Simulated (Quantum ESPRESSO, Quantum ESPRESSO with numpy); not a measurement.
# Band extrema and thermoelectric coefficients of AlN (4H polytype, cell built by hand)

How do electrons and holes move in AlN (4H polytype, cell built by hand)? Find the band edges, their curvature and the transport coefficients against doping.

Program: Quantum ESPRESSO 7.5. Level of theory: DFT PBEsol, scalar-relativistic, plane waves, GBRV ultrasoft pseudopotentials. Results are calculated unless marked as measured.

Report form: the programs' logs are mostly left out.

## Step 1: Set-up

Symmetry: P6_3mc, No. 186, hexagonal system. Conventional cell: a = 3.112 Å, b = 3.112 Å, c = 10.164 Å, α = 90.00°, β = 90.00°, γ = 120.00°. Nearest to Al lie 4 N at 1.91 Å. Al has 4 N at 1.91 Å nearest. Nearest to N lie 4 Al at 1.91 Å. Nearest to N lie 4 Al at 1.91 Å. Farther neighbours and most contacts between anions are not listed.

## Step 2: A first look on a coarse mesh

A cheap first run: it tells metal from semiconductor and sets the mesh and the occupations of what follows.

probe.in

```
&control
   calculation = 'scf'
   prefix = 'x'
   outdir = './tmp'
   pseudo_dir = './pseudo'
   tprnfor = .true.
   tstress = .true.
   verbosity = 'high'
/
&system
   ibrav = 0
   nat = 8
   ntyp = 2
   ecutwfc = 45.0
   ecutrho = 270.0
   occupations = 'smearing'
   smearing = 'gaussian'
   degauss = 0.01
/
&electrons
   conv_thr = 1.0d-07
   mixing_beta = 0.7
   electron_maxstep = 100
/
ATOMIC_SPECIES
 Al     26.9815  Al.upf
 N      14.0070  N.upf
CELL_PARAMETERS angstrom
     3.112000000    0.000000000    0.000000000
    -1.556000000    2.695071000    0.000000000
     0.000000000    0.000000000   10.163749000
ATOMIC_POSITIONS crystal
 Al     0.666667000   0.333333000   0.000000000
 Al     0.000000000   0.000000000   0.250000000
 Al     0.333333000   0.666667000   0.500000000
 Al     0.000000000   0.000000000   0.750000000
 N      0.666667000   0.333333000   0.187500000
 N      0.000000000   0.000000000   0.437500000
 N      0.333333000   0.666667000   0.687500000
 N      0.000000000   0.000000000   0.937500000
K_POINTS automatic
 6 6 2 0 0 0
```

The run is started by

```console
$ OMP_NUM_THREADS=1 mpirun -n 4 pw.x -nk 4 -in probe.in > probe.out
```

Wall time 5.2 s (4 MPI ranks of Arm Neoverse V2, shared host); peak memory 0.08 GiB.

A gap read on the k-mesh alone can miss the band edges.

This step gave:

- free energy: -1467.7479 eV
- energy per atom: -183.4685 eV
- volume per atom: 10.66 Å³
- pressure: -2.940 GPa
- gap on the ground-state mesh: 3.888 eV

Force by atom:

```tsv
atom	x (eV/Å)	y (eV/Å)	z (eV/Å)	size
Al1	0.000	0.000	0.042	0.042
Al2	0.000	0.000	-0.254	0.254
Al3	0.000	0.000	0.042	0.042
Al4	0.000	0.000	-0.254	0.254
N5	0.000	0.000	0.107	0.107
N6	0.000	0.000	0.105	0.105
N7	0.000	0.000	0.107	0.107
N8	0.000	0.000	0.105	0.105
```

The cell starts stretched (-2.9 GPa), and the mesh shows a gap of 3.89 eV.

## Step 3: Relaxing the structure

Band edges move by tens of meV for each per cent of volume, so cell and ions are relaxed before anything is read from the bands.

relax.in, as its differences from probe.in of step 2:

```diff
@@ -1,3 +1,3 @@
 &control
-   calculation = 'scf'
+   calculation = 'vc-relax'
    prefix = 'x'
@@ -7,3 +7,5 @@
    tstress = .true.
-   verbosity = 'high'
+   forc_conv_thr = 2.0d-05
+   etot_conv_thr = 1.0d-07
+   nstep = 40
 /
@@ -15,10 +17,14 @@
    ecutrho = 270.0
-   occupations = 'smearing'
-   smearing = 'gaussian'
-   degauss = 0.01
+   occupations = 'fixed'
+   nbnd = 18
 /
 &electrons
-   conv_thr = 1.0d-07
+   conv_thr = 1.0d-11
    mixing_beta = 0.7
    electron_maxstep = 100
+/
+&ions
+/
+&cell
+   press_conv_thr = 0.1
 /
@@ -41,2 +47,2 @@
 K_POINTS automatic
- 6 6 2 0 0 0
+ 9 9 2 0 0 0
```

The run is started by

```console
$ OMP_NUM_THREADS=1 mpirun -n 4 pw.x -nk 4 -in relax.in > relax.out
```

Wall time 46 s (4 MPI ranks); peak memory 0.08 GiB.

The steps of the relaxation:

```tsv
step	energy less that of the first step (eV)	largest force (eV/Å)	volume (Å³)
1	0.0000	0.2520	85.24
2	-0.0161	0.1398	83.97
3	-0.0179	0.0661	83.87
4	-0.0189	0.0265	83.91
5	-0.0190	0.0103	83.94
6	-0.0190	0.0017	83.95
7	-0.0190	0.0002	83.95
8	-0.0186	0.0003	83.95
```

```tsv
conventional cell, symmetrised	before	after	change
a (Å)	3.112	3.105	-0.2 %
b (Å)	3.112	3.105	-0.2 %
c (Å)	10.164	10.056	-1.1 %
volume (Å³/atom)	10.66	10.49	-1.5 %
```

The atoms that moved most (Å, as changes of fractional coordinates times the final cell):

```tsv
atom	dx	dy	dz	length
Al2	0.000	0.000	-0.013	0.013
Al4	0.000	0.000	-0.013	0.013
N5	0.000	0.000	0.007	0.007
N7	0.000	0.000	0.007	0.007
N6	0.000	0.000	0.007	0.007
N8	0.000	0.000	0.007	0.007
```

This step gave:

```
free energy                  : -1467.7702 eV
energy per atom              : -183.4713 eV
volume per atom              : 10.49 Å³
pressure                     : 0.01 GPa
gap on the ground-state mesh : 4.013 eV
```

The relaxation ends with a largest force of 3.3e-4 eV/Å.

## Step 4: Ground state

The self-consistent density of the unstrained cell, on which its band runs build.

scf.in

```
&control
   calculation = 'scf'
   prefix = 'x'
   outdir = './tmp'
   pseudo_dir = './pseudo'
   tprnfor = .true.
   tstress = .true.
/
&system
   ibrav = 0
   nat = 8
   ntyp = 2
   ecutwfc = 45.0
   ecutrho = 270.0
   occupations = 'fixed'
   nbnd = 18
/
&electrons
   conv_thr = 1.0d-12
   mixing_beta = 0.7
   electron_maxstep = 100
/
ATOMIC_SPECIES
 Al     26.9815  Al.upf
 N      14.0070  N.upf
CELL_PARAMETERS angstrom
     3.104720174    0.000000000    0.000000000
    -1.552360087    2.688766542    0.000000000
     0.000000000    0.000000000   10.056145985
ATOMIC_POSITIONS crystal
 Al     0.666666667   0.333333333  -0.000191186
 Al     0.000000000   0.000000000   0.248735448
 Al     0.333333333   0.666666667   0.499808814
 Al     0.000000000   0.000000000   0.748735448
 N      0.666666667   0.333333333   0.188235592
 N      0.000000000   0.000000000   0.438220146
 N      0.333333333   0.666666667   0.688235592
 N      0.000000000   0.000000000   0.938220146
K_POINTS automatic
 9 9 2 0 0 0
```

The run is started by

```console
$ OMP_NUM_THREADS=1 mpirun -n 4 pw.x -nk 4 -in scf.in > scf.out
```

Elapsed: 9.6 s, on 4 MPI ranks; peak memory 0.08 GiB.

Numbers from this step:

- pressure: 0.009667 GPa

At this level the gap is 4.01 eV on the k-mesh of the self-consistent run, which can miss the band edges.

## Step 5: Band mesh and path

Transport needs the bands over the whole zone. They are solved at fixed density on 18×18×6 points, with empty bands.

nscf.in, as its differences from scf.in of step 4:

```diff
@@ -1,3 +1,4 @@
 &control
-   calculation = 'scf'
+  verbosity = 'high'
+   calculation = 'nscf'
    prefix = 'x'
@@ -5,6 +6,5 @@
    pseudo_dir = './pseudo'
-   tprnfor = .true.
-   tstress = .true.
 /
 &system
+  nbnd = 30
    ibrav = 0
@@ -15,5 +15,6 @@
    occupations = 'fixed'
-   nbnd = 18
 /
 &electrons
+  diago_full_acc = .true.
+  diago_thr_init = 1.0d-9
    conv_thr = 1.0d-12
@@ -39,2 +40,2 @@
 K_POINTS automatic
- 9 9 2 0 0 0
+ 18 18 6 0 0 0
```

The run is started by

```console
$ OMP_NUM_THREADS=1 mpirun -n 4 pw.x -nk 4 -in nscf.in > nscf.out
```

Elapsed: 30 s, on 4 MPI ranks; peak memory 0.08 GiB.

This step gave:

```
gap on the band mesh : 3.889 eV
```

## Step 6: Bands along a path

The levels are followed along a path through the zone.

A path through the symmetry points, for the eye.

bands.in, as its differences from nscf.in of step 5:

```diff
@@ -2,3 +2,3 @@
   verbosity = 'high'
-   calculation = 'nscf'
+   calculation = 'bands'
    prefix = 'x'
@@ -39,3 +39,12 @@
  N      0.000000000   0.000000000   0.938220146
-K_POINTS automatic
- 18 18 6 0 0 0
+K_POINTS crystal
+ 75
+   0.000000000  0.000000000  0.000000000 1
+   0.062500000  0.000000000  0.000000000 1
+   0.125000000  0.000000000  0.000000000 1
+   0.187500000  0.000000000  0.000000000 1
+   0.250000000  0.000000000  0.000000000 1
+   0.312500000  0.000000000  0.000000000 1
+   0.375000000  0.000000000  0.000000000 1
+   0.437500000  0.000000000  0.000000000 1
+      [... 67 more points cut here ...]
```

The run is started by

```console
$ OMP_NUM_THREADS=1 mpirun -n 4 pw.x -nk 4 -in bands.in > bands.out
```

Elapsed: 16 s, on 4 MPI ranks; peak memory 0.08 GiB; 62 s of CPU time.

The electronic bands at the labelled points (eV, zero at the Fermi or highest occupied level of the dense run; v1 is the highest filled band, c1 the lowest empty one):

```tsv
point	v4	v3	v2	v1	c1	c2	c3	c4
Γ	-0.36	-0.09	-0.09	0.00	4.05	6.17	6.45	6.84
halfway	-0.93	-0.90	-0.35	-0.30	5.82	6.01	6.31	7.93
M	-1.34	-1.30	-0.79	-0.59	3.89	4.53	6.82	7.10
halfway	-1.76	-1.52	-0.98	-0.91	4.72	5.58	6.80	7.74
K	-2.36	-1.54	-1.54	-0.79	5.74	5.74	7.25	7.25
halfway	-1.21	-1.21	-0.89	-0.42	6.12	6.62	6.71	6.91
Γ	-0.36	-0.09	-0.09	0.00	4.05	6.17	6.45	6.84
halfway	-0.28	-0.28	-0.12	-0.12	4.35	5.71	6.69	6.84
A	-0.18	-0.18	-0.18	-0.18	5.00	5.00	6.83	6.83
halfway	-0.67	-0.67	-0.49	-0.49	5.84	5.84	6.97	6.97
L	-1.38	-1.38	-0.84	-0.84	4.46	4.46	6.48	6.48
halfway	-1.84	-1.84	-1.03	-1.03	5.15	5.15	7.22	7.22
H	-1.47	-1.47	-1.32	-1.32	5.48	5.48	7.50	7.50
halfway	-1.20	-1.20	-0.50	-0.50	6.32	6.32	6.83	6.83
A	-0.18	-0.18	-0.18	-0.18	5.00	5.00	6.83	6.83
jump to L	-1.38	-1.38	-0.84	-0.84	4.46	4.46	6.48	6.48
halfway	-1.44	-1.08	-0.97	-0.66	4.09	4.57	6.64	6.78
M	-1.34	-1.30	-0.79	-0.59	3.89	4.53	6.82	7.10
jump to H	-1.47	-1.47	-1.32	-1.32	5.48	5.48	7.50	7.50
halfway	-2.04	-1.42	-1.42	-0.98	5.60	5.60	7.39	7.39
K	-2.36	-1.54	-1.54	-0.79	5.74	5.74	7.25	7.25
```

The path shows an indirect gap of 3.89 eV (valence top at Γ, conduction bottom at M). The least direct gap is 4.05 eV.

## Step 7: Curvature at the band edges

The curvature is taken from levels at small steps around each extremum, in 13 directions and at two step lengths.

Changes to bands.in since step 6:

```diff
@@ -40,11 +40,11 @@
 K_POINTS crystal
- 75
-   0.000000000  0.000000000  0.000000000 1
-   0.062500000  0.000000000  0.000000000 1
-   0.125000000  0.000000000  0.000000000 1
-   0.187500000  0.000000000  0.000000000 1
-   0.250000000  0.000000000  0.000000000 1
-   0.312500000  0.000000000  0.000000000 1
-   0.375000000  0.000000000  0.000000000 1
-   0.437500000  0.000000000  0.000000000 1
-      [... 67 more points cut here ...]
+ 159
+   0.000000000 -0.500000000  0.000000000 1
+   0.019765263 -0.509882631  0.000000000 1
+   0.000000000 -0.482882781  0.000000000 1
+   0.000000000 -0.500000000  0.064019414 1
+   0.013976151 -0.494884374  0.000000000 1
+   0.013976151 -0.519091778  0.000000000 1
+   0.013976151 -0.506988076  0.045268562 1
+   0.013976151 -0.506988076 -0.045268562 1
+      [... 151 more points cut here ...]
```

Run time: 31 s. Hardware: 4 MPI ranks; peak memory 0.08 GiB; 2.1 min of CPU time.

This step gave:

* gap: 3.889 eV
* least direct gap at the extrema: 4.052 eV

Principal masses from central differences at 0.008 and 0.03 1/Å; none where several bands meet, where no mass tensor could be fitted or where the gap at the point is too small for a parabola; 0.04 and 0.08 1/Å away from Γ, extrapolated to zero step, since the plane-wave count jumps with k. Band extrema:

```tsv
band	point	k1	k2	k3	valleys in the zone	degeneracy	E - E_VBM (eV)	direct gap there (eV)	m1 (m_e)	m2 (m_e)	m3 (m_e)	DOS mass of one valley (m_e)	conductivity mass (m_e)	non-parabolicity (1/eV)
conduction	M	0	0.5	0	3	1	3.889	4.484	0.391	0.417	0.511	0.437	0.434	-
conduction	Γ	0	0	0	1	1	4.052	4.052	0.285	0.291	0.291	0.289	0.289	-
valence	Γ	0	0	0	1	1	0	4.052	0.241	4.75	4.75	1.76	0.656	-
```

Cartesian directions of the cell; blank where a level close by bends the branch within the step. Directional masses, by row:

```tsv
band	point	branch from the edge	offset from the edge (eV)	m along 100 (m_e)	m along 010 (m_e)	m along 001 (m_e)	m along 110 (m_e)	m along 101 (m_e)	m along 011 (m_e)	m along 111 (m_e)
conduction	M	1	0	0.391	0.511	0.417	0.443	0.404	0.459	0.434
conduction	Γ	1	0	0.291	0.291	0.285	0.291	0.288	0.288	0.289
valence	Γ	1	0	4.26	4.26	0.239	4.26	0.454	0.454	0.678
valence	Γ	2	0.0918	-	-	3.85	-	-	-	-
valence	Γ	3	0.0918	0.292	0.292	3.85	0.292	0.54	0.54	0.42
```

The band alignment (eV, zero at the valence-band maximum):

```tsv
	energy (eV)
conduction M	3.89
conduction Γ	4.05
valence Γ	0.00
valence Γ	-0.09
valence Γ	-0.09
```

The refined gap is 3.889 eV, 124 meV under the value on the ground-state mesh, which misses an extremum.

## Step 8: Transport from the interpolated bands

Boltzmann transport with one relaxation time: doping only moves the chemical potential, and τ drops out of the Seebeck and Hall coefficients.

This step: DFT PBEsol, scalar-relativistic, plane waves, GBRV ultrasoft pseudopotentials (Quantum ESPRESSO with numpy post-processing).

Numbers from this step:

```
hole density-of-states mass at 300 K     : 2.14 m_e, all valleys
electron density-of-states mass at 300 K : 0.88 m_e, all valleys; rough where light
gap used                                 : 3.889 eV
```

Rigid bands, constant relaxation time; rows that the mesh does not resolve are left out; y agrees with x. Transport, by row, the first 40 of 48 rows:

```tsv
T (K)	doping (cm^-3, + holes)	mu - E_VBM (eV)	S x (uV/K)	S z (uV/K)	sigma/tau x (1/(Ω m s))	sigma/tau z (1/(Ω m s))	kappa_e/tau x (W/(m K s))	kappa_e/tau z (W/(m K s))	S² sigma/tau x (W/(m K² s))	S² sigma/tau z (W/(m K² s))	R_H, B along z (cm³/C)	Lorenz number (1e-8 V²/K²)	conductivity mass (m_e)	minority/majority carriers	mean S with tau ~ 1/DOS (uV/K)
300	-1.00e21	4.234	-34.2	-34.7	5.70e19	5.31e19	4.09e14	3.78e14	6.65e10	6.40e10	-0.00628	2.39	0.506	5.80e-73	-19.5
300	-3.00e20	4.056	-67.7	-65.7	1.77e19	1.63e19	1.24e14	1.16e14	8.14e10	7.04e10	-0.0206	2.34	0.49	1.90e-69	-36.7
300	-1.00e20	3.967	-118.7	-110.7	6.06e18	5.96e18	3.93e13	3.84e13	8.53e10	7.29e10	-0.0613	2.16	0.468	1.80e-67	-77
300	-3.00e19	3.91	-199.2	-190	1.85e18	1.92e18	1.12e13	1.11e13	7.35e10	6.93e10	-0.204	1.99	0.451	5.30e-66	-149.7
300	-1.00e19	3.874	-285.8	-276.5	6.22e17	6.58e17	3.66e12	3.65e12	5.08e10	5.03e10	-0.61	1.92	0.444	6.50e-65	-232.5
300	-3.00e18	3.84	-386.5	-377.2	1.87e17	2.00e17	1.09e12	1.09e12	2.80e10	2.84e10	-2.03	1.89	0.442	8.10e-64	-331.6
300	-1.00e18	3.811	-480.2	-470.9	6.25e16	6.67e16	3.61e11	3.62e11	1.44e10	1.48e10	-6.09	1.88	0.441	7.50e-63	-424.9
300	-1.00e17	3.751	-678.3	-669	6.26e15	6.68e15	3.60e10	3.61e10	2.88e9	2.99e9	-60.9	1.88	0.441	7.60e-61	-622.7
300	1.00e17	0.1724	863.6	766.6	7.01e14	4.57e15	6.40e9	2.24e10	5.23e8	2.68e9	72.5	1.96	1.42	7.60e-61	707.1
300	1.00e18	0.1128	665.4	568.4	7.01e15	4.56e16	6.40e10	2.24e11	3.10e9	1.47e10	7.26	1.97	1.42	7.60e-63	508.8
300	3.00e18	0.0842	571.1	474.1	2.10e16	1.36e17	1.92e11	6.70e11	6.87e9	3.06e10	2.42	1.97	1.42	8.40e-64	414.4
300	1.00e19	0.0525	468.8	371.6	7.03e16	4.48e17	6.41e11	2.23e12	1.55e10	6.19e10	0.728	1.98	1.44	7.40e-65	311.7
300	3.00e19	0.0225	378.1	280.5	2.12e17	1.30e18	1.92e12	6.61e12	3.03e10	1.02e11	0.244	2.03	1.47	7.70e-66	219.8
300	1.00e20	-0.0139	286.8	189	7.22e17	3.85e18	6.38e12	2.12e13	5.94e10	1.37e11	0.0751	2.14	1.6	5.70e-67	124.9
300	3.00e20	-0.0539	217.7	124.8	2.27e18	8.98e18	1.83e13	5.61e13	1.08e11	1.40e11	0.0267	2.29	1.88	4.00e-68	53.4
300	1.00e21	-0.1104	146.5	84.1	8.48e18	1.98e19	5.64e13	1.29e14	1.82e11	1.40e11	0.00903	2.19	2.3	1.40e-69	34.1
600	-1.00e21	4.227	-67.4	-64.8	5.66e19	5.22e19	7.88e14	6.83e14	2.57e11	2.20e11	-0.00628	2.28	0.511	1.10e-36	-36.5
600	-3.00e20	4.04	-124.7	-122.7	1.76e19	1.63e19	2.29e14	2.14e14	2.74e11	2.45e11	-0.0207	2.18	0.492	1.40e-34	-78.9
600	-1.00e20	3.938	-197.1	-191	5.97e18	5.69e18	7.38e13	7.11e13	2.32e11	2.08e11	-0.0617	2.07	0.48	3.00e-33	-142.1
600	-3.00e19	3.858	-291.1	-283.1	1.81e18	1.76e18	2.17e13	2.11e13	1.53e11	1.41e11	-0.205	2	0.472	4.70e-32	-232
600	-1.00e19	3.796	-382.7	-374.2	6.04e17	5.94e17	7.18e12	6.99e12	8.85e10	8.32e10	-0.615	1.97	0.469	4.70e-31	-322.2
600	-3.00e18	3.732	-485.3	-476.7	1.81e17	1.79e17	2.15e12	2.09e12	4.27e10	4.07e10	-2.05	1.97	0.468	5.40e-30	-424.3
600	-1.00e18	3.675	-579.7	-571	6.05e16	5.97e16	7.16e11	6.97e11	2.03e10	1.95e10	-6.15	1.96	0.468	4.90e-29	-518.5
600	-1.00e17	3.555	-778	-769.2	6.05e15	5.98e15	7.15e10	6.97e10	3.66e9	3.54e9	-61.5	1.96	0.468	4.90e-27	-716.7
600	1.00e17	0.4235	1001	899.5	8.43e14	2.35e15	1.13e10	2.36e10	8.44e8	1.90e9	83.6	1.91	2.1	4.90e-27	829.9
600	1.00e18	0.3044	802.6	701.1	8.43e15	2.35e16	1.13e11	2.36e11	5.43e9	1.15e10	8.36	1.91	2.1	4.90e-29	631.5
600	3.00e18	0.2476	708	606.6	2.53e16	7.03e16	3.39e11	7.08e11	1.27e10	2.59e10	2.79	1.91	2.1	5.50e-30	537
600	1.00e19	0.1851	604.4	503.3	8.44e16	2.34e17	1.13e12	2.35e12	3.08e10	5.92e10	0.836	1.91	2.1	4.90e-31	433.7
600	3.00e19	0.1277	510.2	409.8	2.54e17	6.93e17	3.39e12	7.01e12	6.60e10	1.16e11	0.279	1.91	2.11	5.40e-32	340.3
600	1.00e20	0.0633	408	310.2	8.51e17	2.23e18	1.12e13	2.28e13	1.42e11	2.14e11	0.0839	1.92	2.15	4.60e-33	241
600	3.00e20	9.00e-4	316.9	226	2.60e18	6.10e18	3.34e13	6.43e13	2.61e11	3.12e11	0.0281	1.94	2.25	4.60e-34	158.9
600	1.00e21	-0.0783	220.9	147.7	9.03e18	1.65e19	1.12e14	1.82e14	4.41e11	3.60e11	0.00844	1.96	2.45	3.00e-35	95.3
900	-1.00e21	4.212	-99.9	-89.7	5.59e19	5.03e19	1.16e15	8.90e14	5.59e11	4.05e11	-0.00629	2.2	0.521	2.20e-24	-52
900	-3.00e20	4.014	-169.8	-164.8	1.74e19	1.60e19	3.32e14	2.85e14	5.01e11	4.35e11	-0.0208	2.08	0.499	9.60e-23	-114.6
900	-1.00e20	3.892	-251	-244.8	5.87e18	5.50e18	1.08e14	9.66e13	3.70e11	3.30e11	-0.0621	2.02	0.49	1.40e-21	-189.8
900	-3.00e19	3.785	-349.2	-342.2	1.77e18	1.68e18	3.22e13	2.91e13	2.16e11	1.96e11	-0.207	1.99	0.486	1.80e-20	-285.5
900	-1.00e19	3.696	-442.2	-434.9	5.91e17	5.62e17	1.07e13	9.70e12	1.16e11	1.06e11	-0.62	1.98	0.485	1.70e-19	-377.7
900	-3.00e18	3.601	-545.4	-538	1.78e17	1.69e17	3.20e12	2.91e12	5.28e10	4.89e10	-2.06	1.97	0.484	1.90e-18	-480.6
900	-1.00e18	3.516	-639.9	-632.5	5.92e16	5.64e16	1.07e12	9.70e11	2.42e10	2.25e10	-6.19	1.97	0.484	1.80e-17	-575
900	-1.00e17	3.337	-838.2	-830.8	5.92e15	5.64e15	1.07e11	9.70e10	4.16e9	3.89e9	-61.9	1.97	0.484	1.80e-15	-773.3
```

Mean of the diagonal. Table of Seebeck coefficient by p-type doping:

```tsv
p-type doping (cm^-3)	300 K (μV/K)	600 K (μV/K)	900 K (μV/K)
1.0e17	831	967	1031
1.0e18	633	769	832
3.0e18	539	674	738
1.0e19	436	571	634
3.0e19	346	477	540
1.0e20	254	375	437
3.0e20	187	287	344
1.0e21	126	196	247
```

Table of density of states by energy, zero at the valence-band maximum; read off at these points:

energy (eV), density of states (states/eV/cell) and a bar:
```
    -1.40       6.10 ###################
    -1.20       5.37 #################
    -1.00       9.01 ############################
    -0.90       9.75 ##############################
    -0.80       8.51 ##########################
    -0.60       6.35 ####################
    -0.40       4.22 #############
    -0.20       2.76 ########
     0.00       0.09 
     0.20       0.00 
     0.40       0.00 
     0.60       0.00 
     0.80       0.00 
     1.00       0.00 
     1.20       0.00 
     1.40       0.00 
     1.60       0.00 
     1.80       0.00 
     2.00       0.00 
     2.20       0.00 
     2.40       0.00 
     2.60       0.00 
     2.80       0.00 
     3.00       0.00 
     3.20       0.00 
     3.40       0.00 
     3.60       0.00 
     3.80       0.00 
     4.00       0.18 #
     4.20       0.39 #
     4.40       0.56 ##
     4.60       1.22 ####
     4.80       1.39 ####
     5.00       1.55 #####
     5.20       1.82 ######
```

Settings: bands on 18×18×6 points, 986 star functions (5 a point), sums on 120×120×33; no shift of the gap.

The thermal density-of-states mass of electrons, 0.88 mₑ, agrees with 0.91 mₑ from the curvature and the valley count.

## Step 9: What came out

```
gap                                                      : 3.889 eV, indirect
valence-band maximum                                     : Γ
conduction-band minimum                                  : M
electron masses (mₑ)                                     : 0.391, 0.417, 0.511
electron valleys                                         : 3
hole masses (mₑ)                                         : 0.241, 4.75, 4.75
Seebeck coefficient at 300 K, n-type 1e19 cm⁻³ (x, y, z) : -286, -286, -276 µV/K
Seebeck coefficient at 300 K, p-type 1e19 cm⁻³ (x, y, z) : 469, 469, 372 µV/K
```

**Reading.** AlN (4H polytype, cell built by hand) has an indirect gap of 3.89 eV at this level, from Γ to M, with conductivity masses of 0.43 mₑ (from the curvature) for electrons and 0.66 mₑ for holes. A second conduction valley lies only 0.164 eV higher and fills at high doping or temperature. At 1e20 cm⁻³ and 300 K the power factor over τ is about equal for electrons and holes. Between 1e17 and 1e18 cm⁻³ the Seebeck coefficient of holes falls by 198 µV/K, the (k/e) ln 10 = 198 µV/K a decade of a non-degenerate gas. Semilocal functionals usually give gaps that are too small, and light masses that are too light along with them. The cell was built by hand with ideal stacking and relaxed free-standing, without a substrate.

[Launcher and loader lines and one remark on files are left out of these logs.]

[Logs are printed without paths, hosts, clocks, repeated set-up lines and the standing remarks that a program may print on its own settings, such as how far it seeks lower states.]

[Hosts, paths, dates, database ids (printed as entryN), source tags and the programs' standing remarks are cut or masked in the printed files.]
